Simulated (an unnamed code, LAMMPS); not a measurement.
# A ladder of settings on Mg2+ triflate in dimethyl carbonate and dimethoxyethane at 300 K (230 atoms), part 4 of 4

Aim: see how far forces, energy, pressure and gap of Mg2+ triflate in dimethyl carbonate and dimethoxyethane at 300 K (230 atoms) move when the settings change, and what each change costs. A setting counts as converged where the r.m.s. difference of forces stays under 1 % of the r.m.s. force.

unnamed code; Kohn-Sham DFT, PBE+D3(BJ), PAW (set soft_2), plane waves.

The cell: 53 C, 47 O, 112 H, 4 S, 12 F and 2 Mg. The network of contacts between molecules at the start is that of the classical potential that made the cell. The density was typed from a rule of thumb and may lie off the real one at this temperature. Sampling is at Γ alone, for a cell whose shortest periodic width is 14 Å.

So far. Step 10 (Support functions medium): Forces differ from the reference by 5.7 meV/Å r.m.s., 0.60 % of their size, within a tolerance of 1 %; the energy by -4.7 meV/atom and the pressure by -0.029 GPa. It took 2.7 min and 17 cycles; the reference's time can't be set against it, since the two runs asked for unlike analyses. Step 11 (Functional revPBE+D3(BJ)): Forces differ from the reference by 79 meV/Å r.m.s., 8.2 % of their size; the pressure by +0.62 GPa and the gap by +0.063 eV.

### Step 13. Changed: scf.algorithm = "direct_min"

Changed here: scf.algorithm = "direct_min".

This step: Kohn-Sham DFT, PBE+D3(BJ), PAW (set soft_2), plane waves (unnamed code).

input.yaml reads:

```yaml
crystal:
  lattice:
    - [13.94215, 0.0, 0.0]
    - [0.0, 13.94215, 0.0]
    - [0.0, 0.0, 13.94215]
  atoms:
    [... the 230 atom lines of step 3 ...]
kpoints:
  mp_grid: { grid: [1, 1, 1] }
hamiltonian:
  xc: pbe
  dispersion: d3bj
scf:
  occupations: { method: fixed }
  algorithm: direct_min
output:
  forces: true
  stress: true
  populations: intrinsic
  dos:
    method: { smearing: { sigma: 0.15 } }
    de: 0.1
    projected: { site_lists: { C: [C], F: [F], H: [H], Mg: [Mg], O: [O] } }
  eigenvalues: true
```

On the command line:

```bash
> dft run input.yaml --threads 8 --pin off --max-ram 15872MiB --backend cpu --events-out ev --progress --plain --runs-dir out
```

Numbers of over 12 decimals in the logs are rounded to 6 here.

What it wrote:

```text
[...]
Crystal: 230 atoms, lattice volume = 2710.125 Å³
Basis set: ecut = 420 eV, 52923 PW (Γ), exchange–correlation on 192×192×192 points (8 copies of the dense FFT grid, shifted against one another)
Bands: 597, of which v1, the nominal top of the filled ones, is band 367 counted from 1 (366 counted from 0)
Symmetry: 1 space group operations
[...]
k-points: 1
[...]
SCF iter   1: F=—  HF=-58890.386429 eV  |F-HF|=—  |Δ(HF+E_count)|=         —  Δρ=5.20e-3  dr2=1.07e0  ethr=1.77e-3  ⟨swp⟩=10.0  Hψ=3327  notcnv=0
[...]
SCF iter   6: F=—  HF=-58890.108905 eV  |F-HF|=—  |Δ(HF+E_count)|=   1.14e-5  Δρ=4.55e-6  dr2=3.47e-7  ethr=5.72e-9  ⟨swp⟩=4.0  Hψ=1623  notcnv=0
SCF iter   7: F=-58890.108905 eV  HF=-58890.108905 eV  |F-HF|=9.58e-9  |Δ(HF+E_count)|=  5.17e-10  Δρ=8.87e-7  dr2=1.17e-8  ethr=4.73e-11  ⟨swp⟩=5.0  Hψ=1965  notcnv=0
SCF 1 converged in 7 iterations: F = -58890.108905 eV  dr2 = 1.17e-8
[...]
SCF converged after 7 iterations
[...]
Free energy (F): -58890.108905 eV
[...]
Internal energy: -58890.108905 eV  (E = F + TS)
E sigma→0 (E₀):  -58890.108905 eV
Fermi energy:    -0.417566 eV
[...]
Σ components = -58890.108905   (vs F -58890.108905, Δ=0.00e0)
--- Forces (eV/Å), atoms counted from 1 ---
  atom   1  C     -1.18886435    -1.23264002    -0.36167727
  atom   2  O      0.40972313    -2.07956769    -0.90296663
  atom   3  C      0.02626170     0.76419921     2.15311768
  atom   4  C     -1.01689762    -0.27880800    -1.32690112
[...]
atom 230  Mg     0.16963885     0.32316113    -0.94512477
  max |Σ_I F_I| component: 6.02e-5 eV/Å
--- Stress (GPa, compression-positive) ---
        1.590744       0.620095       0.528919
        0.620095       2.119367       0.030302
        0.528919       0.030302       1.490173
  P = ⅓ Tr σ = 1.7334 GPa (17.334 kbar)
--- Band table (eV) ---
[...]
--- intrinsic populations: 230 sites ---
  site symbol       q [e]
     0      C      4.3144
     1      O      6.3799
     2      C      4.1295
[...]
229     Mg      8.3827
  spilling = -0.000000 (of n_electrons = 734.000000)
```

Wall time 2.6 min (8 threads of Arm Neoverse V2, shared host); peak memory 5.4 GiB.

Forces differ from the reference by 0.012 meV/Å r.m.s., 0.0012 % of their size, well within a tolerance of 1 %. It took 2.6 min and 7 cycles; the reference's time can't be set against it, since the two runs asked for unlike analyses.

### Step 14. The ladder side by side

Differences are against the plane-wave reference (Kohn-Sham DFT, PBE+D3(BJ), PAW (set soft_2), plane waves), whose r.m.s. force component is 0.959 eV/Å. Energies are set beside the reference only for runs with its functional, potentials and electron count. The program adds a Pulay correction for the finite basis to its stress, so pressure follows the cutoff otherwise than in a code without one. Times are for 8 threads of Arm Neoverse V2, shared host. The reference's time includes ELF and grids, which some other runs skip.

```tsv
run	Δ force, r.m.s. (meV/Å)	share of r.m.s. force (%)	Δ energy (meV/atom)	Δ pressure (GPa)	Δ gap (eV)	cycles	time	host memory (GiB)
reference	-	-	-	-	-	11	38 s	4.3
cutoff 250 eV	345	36.0	717	2.03	0.0101	12	21 s	2.3
cutoff 200 eV	748	78.0	2461	1.49	0.0668	11	17 s	1.8
functional r2SCAN+D3(BJ) (500 eV)	201	21.0	-	-1.99	0.581	11	77 s	8.7
support functions low	5.71	0.595	-4.74	-0.0279	-0.0015	15	2.3 min	6.9
rPW86 exchange with PBE correlation+rVV10	137	14.3	-	0.645	-0.0277	11	49 s	5.1
functional HSE06+D3(BJ)	332	34.6	-	-2.89	1.81	21	13 min	12
support functions medium	5.72	0.596	-4.74	-0.029	-0.0011	17	2.7 min	7.2
functional revPBE+D3(BJ)	78.5	8.19	-	0.621	0.0632	11	36 s	4.3
scf.algorithm = "direct_min"	0.012	0.0012	0	0	0	7	2.6 min	5.4
```

### Step 15. The reference in detail

The comparisons rest on this run, so its electronic structure is set out here.

Neighbours are counted within 1.34 Å (H-C), 1.85 Å (C-C), 1.73 Å (C-O), 1.62 Å (C-F), 2.21 Å (C-S), 1.88 Å (O-S), 2.58 Å (O-Mg).

Length of the force by element and coordination:

```tsv
element	coordination	atoms	mean length of the force (eV/Å)	spread	least	most
C	all	53	2.05	0.826	0.628	4.61
C	3	7	2.61	1.28	1.06	4.61
C	4	46	1.96	0.695	0.628	3.74
F	all	12	0.698	0.335	0.169	1.38
H	all	112	0.983	0.627	0.156	4.15
Mg	all	2	0.993	0.0205	0.972	1.01
O	all	47	1.61	0.778	0.287	3.90
O	1	12	1.59	0.640	0.426	2.78
O	2	30	1.64	0.873	0.287	3.90
O	3	5	1.49	0.338	0.982	1.90
S	all	4	3.76	1.40	2.05	5.55
```

Intrinsic-atomic-orbital charges by element and coordination:

```tsv
element	coordination	atoms	mean charge (e)	spread	least	most
C	all	53	-0.07	0.366	-0.364	0.696
C	3	7	0.662	0.0176	0.646	0.696
C	4	46	-0.181	0.246	-0.364	0.589
F	all	12	-0.267	0.0182	-0.295	-0.239
H	all	112	0.180	0.0183	0.140	0.224
Mg	all	2	1.62	0.0012	1.62	1.62
O	all	47	-0.542	0.256	-0.994	-0.269
O	1	12	-0.759	0.215	-0.977	-0.465
O	2	30	-0.469	0.242	-0.994	-0.269
O	3	5	-0.458	0.0088	-0.466	-0.445
S	all	4	2.25	0.0152	2.24	2.27
```

Density of states as counts of states in windows of 1 eV (from the Fermi level), total and the larger projections:

```tsv
from (eV)	to (eV)	total	O p	C p	H s	F p
-10	-9	38.7	5.7	8.4	5.2	9.2
-9	-8	26.4	9.6	7.0	2.0	3.4
-8	-7	41.6	16.4	15.7	4.5	0.7
-7	-6	70.2	21.9	23.4	8.2	10.9
-6	-5	86.7	25.0	26.2	11.9	17.5
-5	-4	56.9	11.8	19.6	10.5	12.8
-4	-3	68.1	24.0	23.4	14.9	2.5
-3	-2	55.7	38.3	7.4	5.8	1.1
-2	-1	46.0	36.6	3.4	3.7	0.6
-1	0	21.3	16.2	1.5	3.3	0.0
0	1	0.9	0.7	0.1	0.1	0.0
1	3	0.0	0.0	0.0	0.0	0.0
3	4	3.1	1.0	1.4	0.2	0.0
4	5	24.4	4.5	7.6	4.2	0.2
```

With fixed occupations the program's Fermi level is the highest filled level; weight inside the gap is the broadening of levels at its edges.

Between -26 and -10 eV lie 194 more states.

Not all projections were asked for or kept, so they needn't add up to the total.

The levels nearest the highest filled one (over half full), pooled over k-points and spins:

```tsv
level less the highest filled one (eV)	occupation
-0.482	2
-0.402	2
-0.309	2
-0.243	2
-0.165	2
0	2
3.75	0
4.04	0
4.14	0
4.38	0
4.44	0
4.50	0
```

Electrostatic potential energy in the ac plane at fractional y = 0.103, with atoms of H and C and O and F and S and Mg within 0.2 Å of it. With pseudopotentials it is smooth inside the atoms' cores, unlike the true potential.

Ten even steps from '0' (-37 eV) to '9' (6 eV), each cell a mean:
```
9999999999999999999999999999999999999989
9999999999999999999999999999999999999768
9999999999999999999998899999999974576458
8999999999999999999744589999999700033016
8999998789999999998621689999998720367666
9999981016999999999426899999987200589999
9999983127999999999648999999998522248999
9999999899999999999999999999999884006999
8999999999999999999999999999999998557778
8999999999999999999999999999999999862015
8999999999999988999999999999999999860004
8999999999998535899999999999999999976457
0154336899996000557999999999999999999882
0010001789972245637999999999998899999982
7740002789974799999999999999987899999998
9986446889999999999999999999999999999999
9985103799999999999999867999999999999999
9986114799999999999987325899999999999999
9998657999999999999886347999999987799999
9999999999999999999998888999999755799999
9999999999999999999999999999998502799999
9999999999999999999999999999998646899999
9999999999999999999999999999999889999999
9999999999999999999999999999999999999999
```
Columns run along a (13.9 Å; values clipped at the 3rd and 97th percentile), rows up along c (13.9 Å). Atoms in or near the plane, at fractional coordinates: H at (0.49, 0.74), C at (0.35, 0.47), H at (0.42, 0.44), H at (0.30, 0.41), O at (0.83, 0.84), F at (0.18, 0.74), O at (0.00, 0.44), S at (0.11, 0.41), Mg at (0.93, 0.56).

Valence density in the ac plane at fractional y = 0.103, with atoms of H and C and O and F and S and Mg within 0.2 Å of it. It is the smooth field of the valence electrons, not physical close to the nuclei.

Values in units of 1e0 e/Å³, 13 rows by 16 columns, each cell a mean:
```
0.0 0.0 0.0 0.0 0.0 0.0 0.0 0.0 0.0 0.0 0.0 0.0 0.0 0.1 0.1 0.3
0.1 0.0 0.0 0.0 0.0 0.0 0.1 0.2 0.6 0.3 0.0 0.0 0.6 2.9 1.0 1.0
0.2 0.0 1.1 1.2 0.0 0.0 0.1 0.4 1.2 0.3 0.0 0.2 0.8 2.5 0.7 0.8
0.0 0.1 2.7 3.2 0.1 0.0 0.0 0.3 0.5 0.0 0.0 0.2 0.6 1.8 1.1 0.1
0.2 0.1 0.1 0.1 0.0 0.0 0.0 0.0 0.0 0.0 0.0 0.1 0.1 1.3 1.3 0.3
0.2 0.1 0.0 0.0 0.1 0.2 0.1 0.0 0.0 0.0 0.0 0.0 0.0 0.1 4.4 5.9
2.0 0.5 0.4 0.2 0.2 1.3 0.9 0.2 0.0 0.0 0.0 0.0 0.0 0.0 0.2 0.9
3.0 1.0 0.8 0.2 0.5 1.1 0.7 0.2 0.0 0.0 0.0 0.1 0.2 0.0 0.0 1.0
0.1 0.8 0.8 0.1 0.0 0.1 0.0 0.0 0.1 0.3 0.1 0.0 0.1 0.0 0.0 0.0
0.1 0.8 1.1 0.2 0.0 0.0 0.0 0.1 0.6 1.4 0.2 0.0 0.0 0.1 0.0 0.0
0.0 0.3 0.3 0.0 0.0 0.0 0.0 0.1 0.3 0.5 0.1 0.0 0.4 0.7 0.1 0.0
0.0 0.0 0.0 0.0 0.0 0.0 0.0 0.0 0.0 0.1 0.0 0.1 0.9 0.8 0.1 0.0
0.0 0.0 0.0 0.0 0.0 0.0 0.0 0.0 0.0 0.0 0.0 0.0 0.1 0.1 0.0 0.0
```
Columns run along a (13.9 Å), rows up along c (13.9 Å). Atoms in or near the plane, at fractional coordinates: H at (0.49, 0.74), C at (0.35, 0.47), H at (0.42, 0.44), H at (0.30, 0.41), O at (0.83, 0.84), F at (0.18, 0.74), O at (0.00, 0.44), S at (0.11, 0.41), Mg at (0.93, 0.56).

Mean intrinsic-atomic-orbital charges: C -0.07, F -0.27, H +0.18, Mg +1.62, O -0.54, S +2.25 e.

### Step 16. Local order

These statistics describe the geometry on which the runs were made.

Density 1.17 g/cm³, 11.78 Å³ an atom.

Pair distribution functions g(r), in bins of 0.2 Å:

```tsv
r (Å)	total	H-H	H-C	H-O	H-F	H-S	H-Mg
1.00	2.29	0.00	10.20	0.00	0.00	0.00	0.00
1.20	1.76	0.00	6.90	0.00	0.00	0.00	0.00
1.40	1.67	0.00	0.00	0.00	0.00	0.00	0.00
1.60	0.22	0.58	0.00	0.00	0.00	0.00	0.00
1.80	1.20	4.77	0.00	0.00	0.00	0.00	0.00
2.00	0.89	0.17	0.34	3.50	0.00	0.00	0.00
2.20	1.09	0.55	0.84	2.00	0.32	0.00	0.00
2.40	0.83	1.03	0.56	0.67	0.29	0.00	0.00
2.60	0.94	1.02	1.00	0.94	0.95	0.00	0.00
2.80	0.78	0.77	0.87	0.93	0.80	0.61	0.00
3.00	0.66	0.86	0.52	0.90	0.71	0.00	0.00
3.20	0.88	0.93	1.21	0.61	0.63	0.48	4.67
3.40	0.82	0.92	0.85	0.77	0.70	0.62	0.84
3.60	1.00	1.06	1.05	1.09	0.92	1.48	1.11
3.80	1.01	0.90	1.08	0.85	0.94	1.50	3.01
4.00	1.04	0.97	1.21	0.90	0.90	0.76	2.43
4.20	1.02	1.13	0.99	1.15	0.78	1.09	0.28
4.40	1.04	1.07	1.03	1.03	1.25	0.99	0.76
4.60	1.03	1.09	1.03	0.98	1.10	1.14	0.00
4.80	1.12	1.14	1.07	1.07	0.83	1.37	0.42
5.00	1.03	1.04	0.98	1.17	1.03	1.34	0.57
5.20	1.06	0.85	1.12	1.12	1.27	1.34	0.72
5.40	1.00	0.88	1.08	0.93	0.94	1.24	0.49
5.60	1.00	1.00	0.96	1.06	1.17	0.84	0.61
5.80	1.01	1.07	0.90	0.97	0.98	1.00	0.15
6.00	1.02	0.92	1.04	0.98	0.94	1.54	1.20
6.20	1.03	0.97	0.91	1.16	1.07	1.50	0.76
6.40	1.00	0.91	1.14	1.02	1.04	0.71	1.40
```

Bonds by pair of elements; cutoffs follow the first minimum of g(r), held within bounds set by covalent radii, and pairs that aren't listed don't count as bonded:

```tsv
pair A-B	cutoff (Å)	bonds	mean length (Å)	spread (Å)	shortest (Å)	B about A	A about B
H-C	1.34	112	1.09	0.028	1.00	1	2.11
C-C	1.85	7	1.51	0.04	1.45	0.264	0.264
C-O	1.73	63	1.39	0.072	1.19	1.19	1.34
C-F	1.62	12	1.35	0.02	1.33	0.226	1
C-S	2.21	4	1.85	0.033	1.81	0.075	1
O-S	1.88	12	1.45	0.021	1.42	0.255	3
O-Mg	2.58	12	2.01	0.086	1.87	0.255	6
```

How many atoms have how many bonded neighbours:

```tsv
element	mean	1	2	3	4	6
C	3.87	0	0	7	46	0
F	1	12	0	0	0	0
H	1	112	0	0	0	0
Mg	6	0	0	0	0	2
O	1.85	12	30	5	0	0
S	4	0	0	0	4	0
```

By these cutoffs 87 % of C atoms have 4, all F atoms have 1, all H atoms have 1 and all Mg atoms have 6 bonded neighbours.

A closer look about S198, which bears the longest force: 16 atoms, nearest first, numbered in the order of the input, with positions taken from that point.

```tsv
atom	x	y	z	distance (Å)	bonds	intrinsic-atomic-orbital charge (e)	Fx	Fy	Fz (eV/Å)
S198	0.00	0.00	0.00	0.00	4	2.27	-5.13	-0.34	-2.10
O199	1.00	-1.00	0.01	1.42	2	-0.99	2.88	-1.21	0.17
O200	-0.06	0.76	-1.23	1.45	1	-0.94	0.81	1.05	0.12
O197	-1.32	-0.61	0.29	1.48	1	-0.96	0.68	0.67	0.85
C201	0.32	1.17	1.37	1.83	4	0.55	-0.78	1.03	1.42
F203	1.43	1.88	1.14	2.62	1	-0.24	0.10	-0.35	0.31
F204	0.37	0.50	2.57	2.65	1	-0.27	0.49	0.33	-0.77
F202	-0.68	2.12	1.57	2.73	1	-0.29	0.62	-1.00	-0.73
Mg230	2.28	-2.57	0.20	3.44	6	1.62	0.17	0.32	-0.95
H168	-0.79	-3.32	0.72	3.49	1	0.19	0.10	-0.22	0.23
O164	1.32	-2.75	1.80	3.55	2	-0.59	-1.15	-0.06	2.97
H47	2.76	1.22	-1.92	3.58	1	0.19	-0.10	0.09	-0.28
H89	-0.15	-2.88	-2.13	3.58	1	0.21	-0.57	0.38	0.30
H25	-2.46	1.41	-2.34	3.68	1	0.16	0.12	0.16	0.54
H26	-1.34	-0.80	-3.35	3.69	1	0.16	0.55	-0.36	0.20
H48	3.34	1.58	-0.36	3.71	1	0.21	0.15	-1.12	1.91
```

The column of bonds counts only the pairs H-C within 1.34 Å, C-C within 1.85 Å, C-O within 1.73 Å, C-F within 1.62 Å, C-S within 2.21 Å, O-S within 1.88 Å, O-Mg within 2.58 Å; other neighbours, such as metal atoms beside each other in a compound, aren't counted, and periodic images can show an atom twice.

### Step 17. Results

```json
{
 "free energy per atom": "-256.0440 eV/atom",
 "pressure": "1.733 GPa",
 "r.m.s. force component": "0.959 eV/Å",
 "gap (highest filled to lowest empty level)": "3.752 eV",
 "wall time of the 10 DFT runs": "24 min"
}
```

No finished run tests a higher cutoff or a denser k-mesh on its own, so convergence there is open. Of the numerical variants, scf.algorithm = "direct_min" (0.0012 %), support functions low (0.59 %) and support functions medium (0.60 %) stay within 1 % of the reference; cutoff 250 eV (36 %) and cutoff 200 eV (78 %) lie over 1 %. Among the changes of functional, dispersion, potentials or spin set against this reference, functional HSE06+D3(BJ) moves the forces most, by 332 meV/Å r.m.s. (35 %). At 230 atoms the fastest of the runs at a preset level, support functions low, takes roughly 3.7 times the time of plane waves (whose run also made extra analyses, so the like-for-like ratio is larger), in 15 SCF cycles against 11. Differences between support functions and plane waves include what basis error the plane-wave run still has. The gap changes by +1.81 eV with HSE06 (besides, the parameters of the dispersion term change with the functional).

Filled and empty levels are parted by 3.75 eV (at Γ alone); a semilocal functional tends to put such gaps too low. In a disordered cell it changes from sample to sample and from frame to frame. Counting bonds as in the table, 87 % of C atoms have 4, all F atoms have 1, all H atoms have 1 and all Mg atoms have 6 bonded neighbours.

Caveats: The force components of 0.96 eV/Å r.m.s. reflect the temperature of the frame as well as the gap between the generating potential and DFT, above all in bond lengths inside molecules. The pressure of 1.7 GPa is that of one thermal frame, in which the classical model's bond lengths enter as well as the volume, without the kinetic term and with the strain of bonds inside molecules.

[Logs are printed without paths, hosts, clocks, repeated set-up lines and the standing remarks that a program may print on its own settings, such as how far it seeks lower states.]

[Hosts, paths, dates, database ids (printed as entryN), source tags and the programs' standing remarks are cut or masked in the printed files.]
